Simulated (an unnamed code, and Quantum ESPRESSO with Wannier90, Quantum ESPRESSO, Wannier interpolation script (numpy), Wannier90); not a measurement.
# 1 ML Cr on Rh(001), 1 substrate layers in the unnamed code and in Quantum ESPRESSO with Wannier90

The same cell of 1 ML Cr on Rh(001), 1 substrate layers goes through two programs. Which numbers are robust?

Program: unnamed code, and Quantum ESPRESSO with Wannier90. Level of theory: PBE, plane waves, spinors with spin–orbit coupling; Wannier interpolation. Results are calculated unless marked as measured.

Report form: the programs' logs are mostly left out.

## (1) The starting structure

The cell holds 2 atoms: 1 Rh and 1 Cr. Cell: a = 2.684 Å, b = 2.684 Å, c = 15.809 Å, α = 90.0°, β = 90.0°, γ = 90.0°. pseudomorphic film on a typed substrate lattice, hard-sphere layer spacings, unrelaxed, 14 A of vacuum. Vacuum lies along c.

 

## (2) The state with spin–orbit coupling, the unnamed code

Anomalous and spin Hall currents need spin–orbit coupling here, so the states are spinors from the start. The run fixes the density and the energy scale for the windows of the Wannier step. With the coupling on, the direction of the moments lowers the symmetry and decides which components may be finite. A path through the zone is solved too, as a test for the model.

Starting order: parallel moments, majority spin along (0.00, 0.00, 1.00).

Contents of input.yaml:

```yaml
crystal:
  lattice:
    - [2.683965, 0.0, 0.0]
    - [0.0, 2.683965, 0.0]
    - [0.0, 0.0, 15.809132]
  atoms:
    - { symbol: Rh, position: [0.0, 0.0, 0.442782] }
    - { symbol: Cr, position: [0.5, 0.5, 0.557218], spin: 2.5, spin_axis: [0.0, 0.0, 1.0] }
kpoints:
  mp_grid: { grid: [8, 8, 1] }
  band_path:
    path: [[0.0, 0.0, 0.0], [0.0, 0.5, 0.0], [0.5, 0.5, 0.0], [0.0, 0.0, 0.0]]
    npoints: 15
scf:
  occupations: { method: fermi_dirac, width: 0.05 }
  n_extra_bands: 23
  max_iter: 120
hamiltonian:
  xc: pbe
  pseudopotentials: { kind: nc_fr }
magnetization:
  noncollinear: true
  spin_orbit: true
basis:
  ecutwfc: 1020.0
output:
  write_bands: true
  eigenvalues: true
checkpoint:
  write: ck
```

The run is started by

```
dft run input.yaml --threads 2 --pin off --max-ram 6144MiB --backend cpu --events-out ev --progress --plain --runs-dir out
```

It took 2.5 min on 2 threads of Arm Neoverse V2, shared host; peak memory 1.3 GiB; 5 min of CPU time.

This step gave:

| Property | Result |
| --- | --- |
| Fermi energy | 1.471 eV |
| magnetization | 3.864 μB |

The run ends ferromagnetic, in the typed pattern.

The cutoff lies under the one recommended for these potentials, to save time; total energies need not be converged at it.

## (3) The Wannier set

Hall sums need up to millions of k-points, far too many to solve directly. Wannier functions carry the Hamiltonian from a coarse mesh to any point. States in the frozen window are kept exactly on the mesh, and the wide outer window gives the s and p orbitals states to project on.

Trial orbitals: Rh 5s, Rh 5p, Rh 4d, Cr 4s, Cr 4p and Cr 3d (36 spinor functions). The windows are counted from the Fermi energy of the run before: outer to 38.0 eV above it, frozen to 3.0 eV.

input.yaml, the sections that differ from step 2:

```yaml
kpoints:
  mp_grid: { grid: [8, 8, 1] }
checkpoint:
  read: ck
  post_process_only: true
output:
  wannier:
    kmesh: [5, 5, 1]
    projections:
      - { species: Rh, l: s, shell: 5 }
      - { species: Rh, l: p, shell: 5 }
      - { species: Rh, l: d, shell: 4 }
      - { species: Cr, l: s, shell: 4 }
      - { species: Cr, l: p, shell: 4 }
      - { species: Cr, l: d, shell: 3 }
    seedname: w
    disentanglement: { window: [-5.12, 39.47], frozen_window: [-5.12, 4.47] }
# crystal, scf, hamiltonian, magnetization, basis: as in step 2
```

The job ended after 8.4 min (2 threads; peak memory 2.3 GiB; 17 min of CPU time).

The run warns that some states missed the solver's threshold; the test on the path below shows whether that reached the model.

The run wrote the overlaps, projections and energies for the next step.

## (4) Berry-phase sums

Now the model is summed over the zone. Several meshes show the convergence; the finer ones use the symmetry of the state to skip equivalent points.

A script picks the subspace from the projections, lowers the spread by a short descent, and takes spin and orbital operators from the orthonormalised projections. Pairs of states closer than 0.02 eV are damped in the spin and orbital sums (the key broadening serves the optics alone). Meshes are rounded to multiples of the Wannier mesh, and the results are averaged over the point group, which imposes its zeros and equalities. The tops of the windows are set anew from the energies on the Wannier mesh. The cell holds 15.8 Å along the normal, vacuum included. Logs give S/cm of that cell; tables and results give the sheet's conductance, and components with a current or field along the normal have no meaning. The axis is that of the majority spin, which the programs print as a positive magnetization.

Contents of berry.in:

```
seed = w
model = projections
fermi_energy = 1.47071
temperature = 300
threads = 2
electrons = 15
moments = -0.000 0.000 -0.023  0.000 -0.000 3.143
meshes = 60 60 1  130 130 1  195 195 1
reduce_mesh = true
outer_window = -5.12 39.21
frozen_window = -5.12 4.47
subspace_iterations = 15
spread_steps = 150
start = atomic
broadening = 0.1
plane = -0.5 -0.5 -0.0  1 0 0  0 1 0
plane_points = 61
node_window = 0.2
node_mesh = 14
tight_binding_limit = true
bands_file = bands.tsv
path = 0 0 0  0 0.5 0  0.5 0.5 0  0 0 0
check_window = 1.5
```

The run is started by

```
python berry.py berry.in
```

Run time: 30 s. Hardware: 2 threads; peak memory 0.35 GiB; 50 s of CPU time.

The model follows the run's bands within 1.5 eV of the Fermi energy to 12 meV r.m.s. and 64 meV at worst, inside the 50 and 400 meV that were set as limits.

On the meshes from coarse to fine the Hall conductance at 300 K reads -0.557, -0.549 and -0.548 e²/h. The last step changes it by under 1 %, so at the Fermi energy the sum has settled for this model.

On the meshes from coarse to fine the spin Hall component z:xy at 300 K reads 0.110, 0.110 and 0.111 (hbar/e) e²/h. The value is small, and the last step changes it by about 8.2e-4.

T = 300 K, mesh [195, 195, 1]. The anomalous Hall conductivity, xy by shift of the Fermi energy, zero at the neutral filling:

shift of the Fermi energy (eV), anomalous Hall conductivity, xy (e²/h) and a bar from the least value:
```
    -1.50      -0.49 #########
    -1.35       4.18 ##############################
    -1.20       3.16 #########################
    -1.05       4.19 ##############################
    -0.95       3.15 #########################
    -0.80       1.22 ################
    -0.65       0.54 #############
    -0.50      -0.49 #########
    -0.35       0.49 #############
    -0.20      -0.78 #######
    -0.05      -1.00 ######
     0.00      -0.55 ########
     0.05      -0.40 #########
     0.20       0.44 #############
     0.35      -2.42 
     0.50      -1.49 ####
     0.65      -0.45 #########
     0.80      -0.88 #######
     0.95      -1.31 #####
     1.05      -0.52 #########
     1.20      -0.08 ###########
     1.35      -0.09 ###########
     1.50       0.12 ############
```

T = 300 K, mesh [195, 195, 1]. The spin Hall conductivity, z:xy by shift of the Fermi energy, zero at the neutral filling:

shift of the Fermi energy (eV), spin Hall conductivity, z:xy ((hbar/e) e²/h) and a bar from the least value:
```
    -1.50       0.96 ####################
    -1.40       0.79 ##################
    -1.30       1.08 #####################
    -1.20       1.83 ##############################
    -1.10       0.97 ####################
    -1.00      -0.14 ########
    -0.90      -0.58 ###
    -0.80      -0.82 
    -0.65      -0.28 ######
    -0.55       0.09 ##########
    -0.45       0.26 ############
    -0.35       0.25 ############
    -0.25       0.16 ###########
    -0.15       0.31 #############
    -0.05       0.19 ###########
     0.00       0.11 ###########
     0.05       0.13 ###########
     0.15       0.25 ############
     0.25       0.43 ##############
     0.35       0.96 ####################
     0.45       0.85 ###################
     0.55       0.39 ##############
     0.65       0.23 ############
     0.80       0.33 #############
     0.90       0.08 ##########
     1.00      -0.22 #######
     1.10       0.06 ##########
     1.20       0.09 ##########
     1.30       0.07 ##########
     1.40       0.07 ##########
     1.50       0.21 ############
```

## (5) Self-consistent run, Quantum ESPRESSO

The second program starts from the same cell and the same pattern of moments (typed as fractions of the valence charge, somewhat larger).

Starting order: parallel moments, majority spin along (0.00, 0.00, 1.00).

Contents of scf.in:

```
&control
  calculation = 'scf', prefix = 'w', outdir = './tmp', pseudo_dir = './pseudo'
/
&system
  ibrav = 0, nat = 2, ntyp = 2
  ecutwfc = 80
  occupations = 'smearing', smearing = 'fd', degauss = 0.003675
  nbnd = 55
  noncolin = .true., lspinorb = .true.
  starting_magnetization(2) = 0.268, angle1(2) = 0.0000, angle2(2) = 0.0000
/
&electrons
  conv_thr = 1e-09, mixing_beta = 0.4, mixing_mode = 'plain', electron_maxstep = 100
/
CELL_PARAMETERS angstrom
 2.68396500 0.00000000 0.00000000
 0.00000000 2.68396500 0.00000000
 0.00000000 0.00000000 15.80913200
ATOMIC_SPECIES
 Rh 1.0 Rh.upf
 Cr 1.0 Cr.upf
ATOMIC_POSITIONS crystal
 Rh 0.00000000 0.00000000 0.44278200
 Cr 0.50000000 0.50000000 0.55721800
K_POINTS automatic
 8 8 1 0 0 0
```

The run is started by

```
OMP_NUM_THREADS=1 mpirun -n 2 pw.x -nk 2 -in scf.in > scf.out
```

This step gave:

| Quantity | Value |
| --- | --- |
| Fermi energy | 1.471 eV |
| magnetization | 0, 0, 3.86 μB |
| absolute magnetization | 4.25 μB |

The run ends ferromagnetic, in the typed pattern.

## (6) Non-self-consistent run

This interface needs every point of a uniform mesh, without symmetry, and many empty states for the outer window.

Contents of nscf.in:

```
&control
  calculation = 'nscf', prefix = 'w', outdir = './tmp', pseudo_dir = './pseudo', verbosity = 'low'
/
&system
  ibrav = 0, nat = 2, ntyp = 2
  ecutwfc = 80
  occupations = 'smearing', smearing = 'fd', degauss = 0.003675
  nbnd = 176
  noncolin = .true., lspinorb = .true.
  starting_magnetization(2) = 0.268, angle1(2) = 0.0000, angle2(2) = 0.0000
  nosym = .true., noinv = .true.
/
&electrons
  conv_thr = 1e-09, mixing_beta = 0.4, mixing_mode = 'plain', electron_maxstep = 100, diago_full_acc = .true.
/
CELL_PARAMETERS angstrom
 2.68396500 0.00000000 0.00000000
 0.00000000 2.68396500 0.00000000
 0.00000000 0.00000000 15.80913200
ATOMIC_SPECIES
 Rh 1.0 Rh.upf
 Cr 1.0 Cr.upf
ATOMIC_POSITIONS crystal
 Rh 0.00000000 0.00000000 0.44278200
 Cr 0.50000000 0.50000000 0.55721800
K_POINTS crystal
25
 0.0000000000 0.0000000000 0.0000000000 0.04000000
 0.0000000000 0.2000000000 0.0000000000 0.04000000
 0.0000000000 0.4000000000 0.0000000000 0.04000000
 ... (the rest of the uniform mesh)
```

The run is started by

```
OMP_NUM_THREADS=1 mpirun -n 2 pw.x -nk 2 -in nscf.in > nscf.out
```

## (7) Overlaps, projections and spin matrices

Overlaps between neighbouring points give spreads and the position operator; the spin matrices serve the spin current.

Contents of pw2wan.in:

```
&inputpp
  outdir = './tmp', prefix = 'w', seedname = 'w'
  write_mmn = .true., write_amn = .true., write_spn = .true., spn_formatted = .true.
/
```

The run is started by

```
OMP_NUM_THREADS=1 mpirun -n 2 pw2wannier90.x -in pw2wan.in > pw2wannier90.out
```

## (8) Wannier90

Wannier90 first disentangles the subspace, then fixes the gauge.

Contents of w.win:

```
num_wann = 36
num_bands = 160
exclude_bands = 1-16
dis_win_max = 41.33
dis_froz_max = 4.47
dis_num_iter = 200
dis_conv_tol = 1e-7
dis_mix_ratio = 0.8
num_iter = 200
conv_tol = 1e-6
conv_window = 4
num_print_cycles = 50
guiding_centres = true
spinors = true
spn_formatted = true
write_u_matrices = true
begin projections
f=0.000000,0.000000,0.442782:s;p;d
f=0.500000,0.500000,0.557218:s;p;d
end projections
begin unit_cell_cart
ang
 2.68396500 0.00000000 0.00000000
 0.00000000 2.68396500 0.00000000
 0.00000000 0.00000000 15.80913200
end unit_cell_cart
begin atoms_frac
Rh 0.00000000 0.00000000 0.44278200
Cr 0.50000000 0.50000000 0.55721800
end atoms_frac
mp_grid = 5 5 1
begin kpoints
 0.0000000000 0.0000000000 0.0000000000
 0.0000000000 0.2000000000 0.0000000000
 0.0000000000 0.4000000000 0.0000000000
 ... (the rest of the uniform mesh)
end kpoints
```

The run is started by

```
OMP_NUM_THREADS=1 mpirun -n 2 wannier90.x w > wannier90.out
```

Wannier90's subspace iteration was stopped at its cap, which is common practice; the check of the interpolation is the first test of the model.

Read from the output:

* gauge-invariant spread: 28.58 Å²
* diagonal spread: 0.03462 Å²
* off-diagonal spread: 7.198 Å²
* total spread: 35.81 Å²

Interpolated by postw90 (geninterp) along a path through the zone, the model misses the run's bands near the Fermi energy by 12 meV r.m.s. (78 meV at most).

## (9) Interpolation on dense meshes

The same sums are made on Wannier90's model.

A script takes Wannier90's subspace and gauge as they are, with no iterations of its own, and reads the exact spin matrices. Pairs of states closer than 0.02 eV are damped in the spin and orbital sums (the key broadening serves the optics alone). Meshes are rounded to multiples of the Wannier mesh, and the results are averaged over the point group, which imposes its zeros and equalities. The cell holds 15.8 Å along the normal, vacuum included. Logs give S/cm of that cell; tables and results give the sheet's conductance, and components with a current or field along the normal have no meaning. The axis is that of the majority spin, which the programs print as a positive magnetization.

Contents of berry.in:

```
seed = w
model = wannier90
reduce_mesh = true
fermi_energy = 1.47098
temperature = 300
threads = 2
electrons = 15
moments = 0.000 0.000 -0.077  0.000 -0.000 3.282
meshes = 60 60 1  130 130 1  195 195 1
outer_window = -5.17 41.33
frozen_window = -5.17 4.47
broadening = 0.2
plane = -0.5 -0.5 -0.0  1 0 0  0 1 0
plane_points = 61
node_window = 0.2
node_mesh = 14
```

The run is started by

```
python berry.py berry.in
```

The job ended after 23 s (2 threads; peak memory 0.34 GiB).

The model follows the run's bands within 1.5 eV of the Fermi energy to 12 meV r.m.s. and 78 meV at worst, inside the 50 and 400 meV that were set as limits.

On the meshes from coarse to fine the Hall conductance at 300 K reads -0.412, -0.432 and -0.434 e²/h. The last step changes it by under 1 %, so at the Fermi energy the sum has settled for this model.

On the meshes from coarse to fine the spin Hall component z:xy at 300 K reads 0.140, 0.143 and 0.142 (hbar/e) e²/h. The last step changes it by under 1 %, so at the Fermi energy the sum has settled for this model.

## (10) Side by side

Potentials: norm-conserving in the unnamed code, norm-conserving in Quantum ESPRESSO (the same PseudoDojo files). Cutoffs 1020 and 1088.5 eV, self-consistent meshes 8×8×1 and 8×8×1, smearing 0.05 and 0.05 eV.

```
                                              quantity  unnamed  Quantum ESPRESSO
                          Hall conductivity, xy (e²/h)   -0.548            -0.434
                        Nernst conductivity, xy (nA/K)   -1.573            -1.116
                spin Hall conductivity ((hbar/e) e²/h)    0.111             0.142
miss along the path near the Fermi energy, r.m.s. (eV)  0.01246            0.0119
```

The runs together. The anomalous Hall conductivity by shift of the Fermi energy, zero at the neutral filling:

```
shift of the Fermi energy (eV)  unnamed (e²/h)  Quantum ESPRESSO (e²/h)
                         -1.50         -0.487                   -0.468
                         -1.35           4.18                     4.24
                         -1.20           3.16                     2.84
                         -1.05           4.19                     4.15
                         -0.95           3.15                     3.19
                         -0.80           1.22                     1.26
                         -0.65          0.544                     0.46
                         -0.50         -0.488                   -0.455
                         -0.35           0.49                    0.006
                         -0.20         -0.778                   -0.797
                         -0.05         -0.997                    -0.76
                          0.00         -0.548                   -0.434
                          0.05         -0.397                   -0.323
                          0.20          0.441                    0.594
                          0.35          -2.42                    -2.39
                          0.50          -1.49                    -1.69
                          0.65         -0.451                   -0.395
                          0.80          -0.88                   -0.711
                          0.95          -1.31                   -0.583
                          1.05          -0.52                    -0.06
                          1.20          -0.08                   -0.139
                          1.35         -0.088                   -0.145
                          1.50          0.119                   -0.053
```

## (11) By hand

The log gives -106.3 S/cm for a cell 15.81 Å high. A sheet's conductance is that value times the height: -106.3 S/cm × 15.81×10⁻⁸ cm = -1.681×10⁻⁵ S. One quantum is e²/h = 3.874×10⁻⁵ S, so the sheet carries -0.434 e²/h, whatever the vacuum.

## (12) Summary of results

* Hall conductivity, xy, the unnamed code: -0.548 e²/h
* Hall conductivity, xy, Quantum ESPRESSO: -0.434 e²/h
* spin Hall conductivity, the unnamed code: 0.111 (hbar/e) e²/h
* spin Hall conductivity, Quantum ESPRESSO: 0.142 (hbar/e) e²/h

**Reading.** The Hall conductivities, -0.548 and -0.434, differ by 21 % of the larger, more than the last mesh step of either sum. The cause can lie in the models or in the self-consistent states themselves; these runs don't tell which. The spin Hall conductivities, 0.111 and 0.142, differ by 22 % of the larger, more than the last mesh step of either sum. The cause can lie in the models or in the self-consistent states themselves; these runs don't tell which. A shift of the Fermi energy by ±0.1 eV moves the largest component of the unnamed-code model between -1.36 and -0.257 e²/h, so doping, disorder or another functional can change it much. Leaving out the off-diagonal position elements (the tight-binding limit) moves the Hall vector by 1.8 %. Over the scan the two curves (xy) lie furthest apart at a shift of 1.00 eV (-1.06 against -0.032), which is 23 % of the larger curve's peak. Both models are summed by one script on like meshes, so this tests the states and the Wannier functions, not the sum. The spin operators differ too: projected for the unnamed code, exact for Quantum ESPRESSO. The self-consistent runs give net moments of 3.86 and 3.86 μB a cell. In the results only the spin Hall component with the spin along the moments is given; where spin–orbit splittings are small, it also hangs on the damping of close pairs (0.02 eV here). Only the intrinsic part is computed; wherever there are carriers, scattering adds side-jump and skew parts of either sign. The typed magnetic state was kept; it was not shown to be the lowest, and a real sample may order otherwise. The atoms were not relaxed.

[Logs and program files are shortened in this print: banners, set-up blocks, solver, clock and traceback lines can be left out without a mark of their own.]

[Logs are printed without paths, hosts, clocks, repeated set-up lines and the standing remarks that a program may print on its own settings, such as how far it seeks lower states.]

[Hosts, paths, dates, database ids (printed as entryN), source tags and the programs' standing remarks are cut or masked in the printed files.]

[Where a cell is said to come from a database of computed structures, the database is the Materials Project.]

[Lattice constants of own cells that a recipe calls measured were typed without a cited source.]

[This study's Quantum ESPRESSO runs used version 7.5.]
